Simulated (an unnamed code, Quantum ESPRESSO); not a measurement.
# 2H-MoOS, 1 layer against a metal electrode, part 2 of 5

Wanted: the capacitance of 2H-MoOS, 1 layer by the effective screening medium.

Quantum ESPRESSO 7.5; plane-wave DFT, PBE, GBRV ultrasoft pseudopotentials; geometry by the unnamed code with PAW datasets.

So far: Starting point; Geometry from the unnamed code.

### 3. SCF with pw.x: charge -0.0234 e

ESM with bc3 puts vacuum below and a metal electrode at the cell's upper end, z = c/2, which holds the counter charge and sets the zero of potential. tot_charge counts missing electrons, so a negative value adds electrons. The energies and forces that the log prints for charged cells are not used here.

Level of this step: plane-wave DFT, PBE, GBRV ultrasoft pseudopotentials (Quantum ESPRESSO 7.5).

Contents of q0.in:

```
&control
  prefix = 'q0'
  outdir = './out'
  pseudo_dir = './pseudo'
  calculation = 'scf'
  tprnfor = .true.
/
&system
  ibrav = 0
  nat = 3
  ntyp = 3
  ecutwfc = 40
  ecutrho = 200
  occupations = 'smearing'
  smearing = 'fd'
  degauss = 0.004
  assume_isolated = 'esm'
  esm_bc = 'bc3'
  tot_charge = -0.0234
/
&electrons
  conv_thr = 1e-08
  mixing_beta = 0.4
  electron_maxstep = 120
  mixing_mode = 'local-TF'
/
ATOMIC_SPECIES
  S   32.0600  s_pbe_v1.4.uspp.F.UPF
  Mo  95.9500  mo_pbe_v1.uspp.F.UPF
  O   15.9990  o_pbe_v1.2.uspp.F.UPF
CELL_PARAMETERS angstrom
  3.00010690868594 -0.00000000000000 0.00000000000000
  -1.50005345434297 2.59816879699122 -0.00000000000000
  0.00000000000000 -0.00000000000000 18.86181589240000
ATOMIC_POSITIONS crystal
  S   0.333333333333 0.666666666667 0.085429401445
  Mo  -0.000000000000 -0.000000000000 0.171779333538
  O   0.333333333333 0.666666666667 0.232673586847
K_POINTS automatic
  36 36 1 0 0 0
```

On the command line:

```sh
> OMP_NUM_THREADS=1 mpirun -n 4 pw.x -nk 4 -in q0.in > q0.out
```

The log of the run:

```text
Program PWSCF v.7.5 starts
[citation notice left out]

     Parallel version (MPI & OpenMP), running on       4 processor cores
     Number of MPI processes:                 4
     Threads/MPI process:                     1

     MPI processes distributed on     1 nodes
[...]
Current dimensions of program PWSCF are:
     Max number of different atomic species (ntypx) = 10
     Max number of k-points (npk) =  40000
     Max angular momentum in pseudopotentials (lmaxx) =  4
     Message from routine setup:
     using ibrav=0 with symmetry is DISCOURAGED, use correct ibrav instead

     K-points division:     npool     =       4
     Subspace diagonalization in iterative solution of the eigenvalue problem:
     a serial algorithm will be used

     G-vector sticks info
     --------------------
     sticks:   dense  smooth     PW     G-vecs:    dense   smooth      PW
     Sum         439     361    109                47363    34007    5925

     Using Slab Decomposition

     bravais-lattice index     =            0
     lattice parameter (alat)  =       5.6694  a.u.
     unit-cell volume          =     992.1657 (a.u.)^3
     number of atoms/cell      =            3
     number of atomic types    =            3
     number of electrons       =        26.02
     number of Kohn-Sham states=           17
     kinetic-energy cutoff     =      40.0000  Ry
     charge density cutoff     =     200.0000  Ry
     scf convergence threshold =      1.0E-08
     mixing beta               =       0.4000
     number of iterations used =            8  local-TF  mixing
     Exchange-correlation= SLA  PW   PBE  PBE
                           (   1   4   3   4   0   0   0)

     Effective Screening Medium Method
     =================================
     Boundary Conditions: Vacuum-Slab-Metal
     total charge in unit cell        =  -0.0234
     grid points for fit at edges     =        4

     celldm(1)=   5.669380  celldm(2)=   0.000000  celldm(3)=   0.000000
     celldm(4)=   0.000000  celldm(5)=   0.000000  celldm(6)=   0.000000

     crystal axes: (cart. coord. in units of alat)
               a(1) = (   1.000000  -0.000000   0.000000 )
               a(2) = (  -0.500000   0.866025  -0.000000 )
               a(3) = (   0.000000  -0.000000   6.287048 )

     reciprocal axes: (cart. coord. in units 2 pi/alat)
               b(1) = (  1.000000  0.577350  0.000000 )
               b(2) = (  0.000000  1.154701  0.000000 )
               b(3) = (  0.000000  0.000000  0.159057 )

     PseudoPot. # 1 for S  read from file:
     ./pseudo/s_pbe_v1.4.uspp.F.UPF
     Pseudo is Ultrasoft + core correction, Zval =  6.0
     Generated by new atomic code, or converted to UPF format
     Using radial grid of  907 points,  6 beta functions with:
                l(1) =   0
                l(2) =   0
                l(3) =   1
                l(4) =   1
                l(5) =   2
                l(6) =   2
     Q(r) pseudized with  8 coefficients,  rinner =    1.300   1.300   1.300
                                                       1.300   1.300

     PseudoPot. # 2 for Mo read from file:
     ./pseudo/mo_pbe_v1.uspp.F.UPF
     Pseudo is Ultrasoft + core correction, Zval = 14.0
     Generated by new atomic code, or converted to UPF format
     Using radial grid of  889 points,  6 beta functions with:
                l(1) =   0
                l(2) =   0
                l(3) =   1
                l(4) =   1
                l(5) =   2
                l(6) =   2
     Q(r) pseudized with  6 coefficients,  rinner =    1.000   1.000   1.000
                                                       1.000   1.000

     PseudoPot. # 3 for O  read from file:
     ./pseudo/o_pbe_v1.2.uspp.F.UPF
     Pseudo is Ultrasoft + core correction, Zval =  6.0
     Generated by new atomic code, or converted to UPF format
     Using radial grid of  737 points,  5 beta functions with:
                l(1) =   0
                l(2) =   0
                l(3) =   1
                l(4) =   1
                l(5) =   2
     Q(r) pseudized with  8 coefficients,  rinner =    0.900   0.900   0.900
                                                       0.900   0.900

     atomic species   valence    mass     pseudopotential
     S                 6.00    32.06000     S ( 1.00)
     Mo               14.00    95.95000     Mo( 1.00)
     O                 6.00    15.99900     O ( 1.00)

      6 Sym. Ops. (no inversion) found

   Cartesian axes

     site n.     atom                  positions (alat units)
         1        S      tau(   1) = (  -0.0000000   0.5773503   0.5370987  )
         2        Mo     tau(   2) = (   0.0000000   0.0000000   1.0799849  )
         3        O      tau(   3) = (  -0.0000000   0.5773503   1.4628300  )

     number of k points=   127  Fermi-Dirac smearing, width (Ry)=  0.0040

     Number of k-points >= 100: set verbosity='high' to print them.

     Dense  grid:    47363 G-vectors     FFT dimensions: (  25,  25, 162)

     Smooth grid:    34007 G-vectors     FFT dimensions: (  24,  24, 144)

     Initial potential from superposition of free atoms

     starting charge      25.9989, renormalised to      26.0234

     negative rho (up, down):  2.623E-03 0.000E+00
     Starting wfcs are   21 randomized atomic wfcs

     Self-consistent Calculation

     iteration #  1     ecut=    40.00 Ry     beta= 0.40
     Davidson diagonalization with overlap
     ethr =  1.00E-02,  avg # of iterations =  1.9

     negative rho (up, down):  2.049E-03 0.000E+00

     total energy              =    -195.74068897 Ry
     estimated scf accuracy    <       0.65788853 Ry

     iteration #  2     ecut=    40.00 Ry     beta= 0.40
[...]
negative rho (up, down):  1.355E-03 0.000E+00

[...]
total energy              =    -195.76252635 Ry
     estimated scf accuracy    <       0.24197906 Ry

     iteration #  3     ecut=    40.00 Ry     beta= 0.40
[...]
negative rho (up, down):  1.244E-03 0.000E+00

[...]
total energy              =    -195.88195192 Ry
     estimated scf accuracy    <       0.09853570 Ry

     iteration #  4     ecut=    40.00 Ry     beta= 0.40
[...]
negative rho (up, down):  1.312E-03 0.000E+00

[...]
total energy              =    -195.89774148 Ry
     estimated scf accuracy    <       0.06700050 Ry

     iteration #  5     ecut=    40.00 Ry     beta= 0.40
[...]
negative rho (up, down):  1.491E-03 0.000E+00

[...]
total energy              =    -195.87606044 Ry
     estimated scf accuracy    <       0.07638314 Ry

     iteration #  6     ecut=    40.00 Ry     beta= 0.40
[...]
negative rho (up, down):  1.702E-03 0.000E+00

[...]
total energy              =    -195.87829975 Ry
     estimated scf accuracy    <       0.02808934 Ry

     iteration #  7     ecut=    40.00 Ry     beta= 0.40
[...]
negative rho (up, down):  1.522E-03 0.000E+00

[...]
total energy              =    -195.88157771 Ry
     estimated scf accuracy    <       0.01209239 Ry

     iteration #  8     ecut=    40.00 Ry     beta= 0.40
[...]
negative rho (up, down):  9.156E-04 0.000E+00

[...]
total energy              =    -195.88498356 Ry
     estimated scf accuracy    <       0.00524275 Ry

     iteration #  9     ecut=    40.00 Ry     beta= 0.40
[...]
negative rho (up, down):  4.819E-04 0.000E+00

[...]
total energy              =    -195.88556105 Ry
     estimated scf accuracy    <       0.00409182 Ry

     iteration # 10     ecut=    40.00 Ry     beta= 0.40
[...]
negative rho (up, down):  4.816E-04 0.000E+00

[...]
total energy              =    -195.88647269 Ry
     estimated scf accuracy    <       0.00139007 Ry

     iteration # 11     ecut=    40.00 Ry     beta= 0.40
[...]
negative rho (up, down):  4.358E-04 0.000E+00

[...]
total energy              =    -195.88707166 Ry
     estimated scf accuracy    <       0.00153203 Ry

     iteration # 12     ecut=    40.00 Ry     beta= 0.40
[...]
negative rho (up, down):  1.657E-03 0.000E+00

[...]
total energy              =    -195.88733406 Ry
     estimated scf accuracy    <       0.00038587 Ry

     iteration # 13     ecut=    40.00 Ry     beta= 0.40
[...]
negative rho (up, down):  1.706E-03 0.000E+00

[...]
total energy              =    -195.88699914 Ry
     estimated scf accuracy    <       0.00016425 Ry

     iteration # 14     ecut=    40.00 Ry     beta= 0.40
[...]
negative rho (up, down):  2.729E-03 0.000E+00

[...]
total energy              =    -195.88684279 Ry
     estimated scf accuracy    <       0.00012649 Ry

[...]
iteration # 20     ecut=    40.00 Ry     beta= 0.40
[...]
negative rho (up, down):  2.868E-03 0.000E+00

[...]
total energy              =    -195.88728137 Ry
     estimated scf accuracy    <       0.00000417 Ry

     iteration # 21     ecut=    40.00 Ry     beta= 0.40
[...]
negative rho (up, down):  2.879E-03 0.000E+00

[...]
total energy              =    -195.88727523 Ry
     estimated scf accuracy    <       0.00000109 Ry

     iteration # 22     ecut=    40.00 Ry     beta= 0.40
[...]
negative rho (up, down):  2.819E-03 0.000E+00

[...]
total energy              =    -195.88726034 Ry
     estimated scf accuracy    <       0.00000061 Ry

     iteration # 23     ecut=    40.00 Ry     beta= 0.40
[...]
negative rho (up, down):  2.756E-03 0.000E+00

[...]
total energy              =    -195.88723466 Ry
     estimated scf accuracy    <       0.00000027 Ry

     iteration # 24     ecut=    40.00 Ry     beta= 0.40
[...]
negative rho (up, down):  2.779E-03 0.000E+00

[...]
total energy              =    -195.88721628 Ry
     estimated scf accuracy    <       0.00000010 Ry

     iteration # 25     ecut=    40.00 Ry     beta= 0.40
[...]
negative rho (up, down):  2.807E-03 0.000E+00

[...]
total energy              =    -195.88720215 Ry
     estimated scf accuracy    <       0.00000006 Ry

     iteration # 26     ecut=    40.00 Ry     beta= 0.40
[...]
negative rho (up, down):  2.818E-03 0.000E+00

[...]
total energy              =    -195.88720615 Ry
     estimated scf accuracy    <       0.00000002 Ry

     iteration # 27     ecut=    40.00 Ry     beta= 0.40
[...]
negative rho (up, down):  2.828E-03 0.000E+00

[...]
End of self-consistent calculation

     Number of k-points >= 100: set verbosity='high' to print the bands.

     the Fermi energy is    -3.1239 ev

!    total energy              =    -195.88720270 Ry
     estimated scf accuracy    <          9.3E-09 Ry
     smearing contrib. (-TS)   =      -0.00021153 Ry
     internal energy E=F+TS    =    -195.88699117 Ry

     The total energy is F=E-TS. E is the sum of the following terms:
     one-electron contribution =   -6604.82387367 Ry
     hartree contribution      =    3299.77445085 Ry
     xc contribution           =     -35.08956624 Ry
     ewald contribution        =    3144.25199789 Ry

     convergence has been achieved in  27 iterations

     negative rho (up, down):  2.828E-03 0.000E+00

     Forces acting on atoms (cartesian axes, Ry/au):

     atom    1 type  1   force =     0.00000000   -0.00000000    0.00093438
     atom    2 type  2   force =     0.00000000    0.00000000   -0.00367233
     atom    3 type  3   force =     0.00000000    0.00000000    0.00289117

     Total force =     0.004766     Total SCF correction =     0.000336

[...]
=------------------------------------------------------------------------------=
   JOB DONE.
=------------------------------------------------------------------------------=
[...]
```

This step gave:

- Fermi energy: -3.124 eV
- vacuum line at the lower end of the cell, over the Fermi level: 3.805 eV
- slope of the potential above: -0.5442 eV/Å
- vacuum line at the upper end of the cell, over the Fermi level: 3.123 eV

Electrostatic potential energy of an electron; zero at the Fermi level. Table of potential energy, planar mean by z:

z (Å), potential energy, planar mean (eV) and a bar from the least value:
```
       -9        3.8 #############################
       -8        3.8 #############################
       -7        3.8 #############################
       -6        3.8 #############################
       -5        3.8 #############################
       -4        3.8 #############################
       -3        3.8 #############################
       -2        3.8 #############################
       -1        3.8 #############################
        0        3.5 #############################
        1       -4.4 ######################
        2      -12.4 ##############
        3      -28.0 
        4      -11.1 ###############
        5        2.5 ############################
        6        4.9 ##############################
        7        4.4 ##############################
        8        3.9 #############################
        9        3.4 #############################
```

The run needed 27 iterations to bring the estimated error under 1e-08 Ry.

Inside the slab this potential holds the local part of the pseudopotentials, which can be repulsive at the nuclei; only its value in the vacuum has a meaning of its own.

Gauss's law asks for a slope of 180.95 q/A = -0.543 eV/Å in the gap; the run gives -0.544.

### 4. SCF with pw.x: charge -0.0117 e

The charge is stepped; where the run before has converged, its density is the start.

q1.in, as its differences from the input of step 3:

```diff
@@ -1,3 +1,3 @@
 &control
-  prefix = 'q0'
+  prefix = 'q1'
   outdir = './out'
@@ -18,3 +18,3 @@
   esm_bc = 'bc3'
-  tot_charge = -0.0234
+  tot_charge = -0.0117
 /
@@ -25,2 +25,3 @@
   mixing_mode = 'local-TF'
+  startingpot = 'file'
 /
```

On the command line:

```sh
> cp -r out/q0.save out/q1.save
> OMP_NUM_THREADS=1 mpirun -n 4 pw.x -nk 4 -in q1.in > q1.out
```

The log of the run:

```text
[banner, memory and clock lines left out]
Program PWSCF v.7.5 starts
[...]
Message from routine setup:
[...]
number of electrons       =        26.01
     number of Kohn-Sham states=           17
     kinetic-energy cutoff     =      40.0000  Ry
     charge density cutoff     =     200.0000  Ry
[...]
number of k points=   127  Fermi-Dirac smearing, width (Ry)=  0.0040
[...]
Dense  grid:    47363 G-vectors     FFT dimensions: (  25,  25, 162)
[...]
The initial density is read from file :
[...]
negative rho (up, down):  2.826E-03 0.000E+00
     Starting wfcs are   21 randomized atomic wfcs
[...]
negative rho (up, down):  2.725E-03 0.000E+00
[...]
estimated scf accuracy    <       0.00442365 Ry
[...]
negative rho (up, down):  2.556E-03 0.000E+00
[...]
estimated scf accuracy    <       0.00211863 Ry
[...]
negative rho (up, down):  2.459E-03 0.000E+00
[...]
estimated scf accuracy    <       0.00025370 Ry
[...]
negative rho (up, down):  2.430E-03 0.000E+00
[...]
estimated scf accuracy    <       0.00010657 Ry
[...]
negative rho (up, down):  2.349E-03 0.000E+00
[...]
estimated scf accuracy    <       0.00009939 Ry
[...]
negative rho (up, down):  2.362E-03 0.000E+00
[...]
estimated scf accuracy    <       0.00001038 Ry
[...]
negative rho (up, down):  2.412E-03 0.000E+00
[...]
estimated scf accuracy    <       0.00001957 Ry
[...]
negative rho (up, down):  2.552E-03 0.000E+00
[...]
estimated scf accuracy    <       0.00000500 Ry
[...]
negative rho (up, down):  2.555E-03 0.000E+00
[...]
estimated scf accuracy    <       0.00000564 Ry
[...]
negative rho (up, down):  2.589E-03 0.000E+00
[...]
estimated scf accuracy    <       0.00000564 Ry
[...]
negative rho (up, down):  2.704E-03 0.000E+00
[...]
estimated scf accuracy    <       0.00000301 Ry
[...]
negative rho (up, down):  2.705E-03 0.000E+00
[...]
estimated scf accuracy    <       0.00000058 Ry
[...]
negative rho (up, down):  2.701E-03 0.000E+00
[...]
estimated scf accuracy    <       0.00000078 Ry
[...]
negative rho (up, down):  2.820E-03 0.000E+00
[...]
estimated scf accuracy    <       0.00000034 Ry
[...]
negative rho (up, down):  2.822E-03 0.000E+00
[...]
estimated scf accuracy    <       0.00000080 Ry
[...]
negative rho (up, down):  2.839E-03 0.000E+00
[...]
estimated scf accuracy    <       0.00000010 Ry
[...]
negative rho (up, down):  2.853E-03 0.000E+00
[...]
estimated scf accuracy    <       0.00000003 Ry
[...]
negative rho (up, down):  2.858E-03 0.000E+00
[...]
estimated scf accuracy    <       0.00000004 Ry
[...]
negative rho (up, down):  2.857E-03 0.000E+00
[...]
estimated scf accuracy    <       0.00000003 Ry
[...]
negative rho (up, down):  2.859E-03 0.000E+00
[...]
the Fermi energy is    -4.4026 ev
!    total energy              =    -195.88395877 Ry
     estimated scf accuracy    <          6.2E-09 Ry
     smearing contrib. (-TS)   =      -0.00013648 Ry
     internal energy E=F+TS    =    -195.88382229 Ry
[...]
one-electron contribution =   -6602.49599118 Ry
     hartree contribution      =    3297.44023058 Ry
     xc contribution           =     -35.08005958 Ry
     ewald contribution        =    3144.25199789 Ry
     convergence has been achieved in  20 iterations
     negative rho (up, down):  2.859E-03 0.000E+00
[...]
Total force =     0.002749     Total SCF correction =     0.000443
[...]
```

This step gave:

| Property | Result |
| --- | --- |
| Fermi energy | -4.403 eV |
| vacuum line at the lower end of the cell, over the Fermi level | 3.861 eV |
| slope of the potential above | -0.2721 eV/Å |
| vacuum line at the upper end of the cell, over the Fermi level | 4.402 eV |

The electrode's potential over the Fermi level goes from 3.123 to 4.402 eV, the far face's from 3.805 to 3.861 eV.

[end of part 2 of 5]

[Logs are printed without paths, hosts, clocks, repeated set-up lines and the standing remarks that a program may print on its own settings, such as how far it seeks lower states.]

[Hosts, paths, dates, database ids (printed as entryN), source tags and the programs' standing remarks are cut or masked in the printed files.]

[Maps of the electrostatic potential energy from the unnamed code leave out the sawtooth potential of an applied field or a dipole correction, so their vacuum need not be flat; planar profiles and work functions include it.]
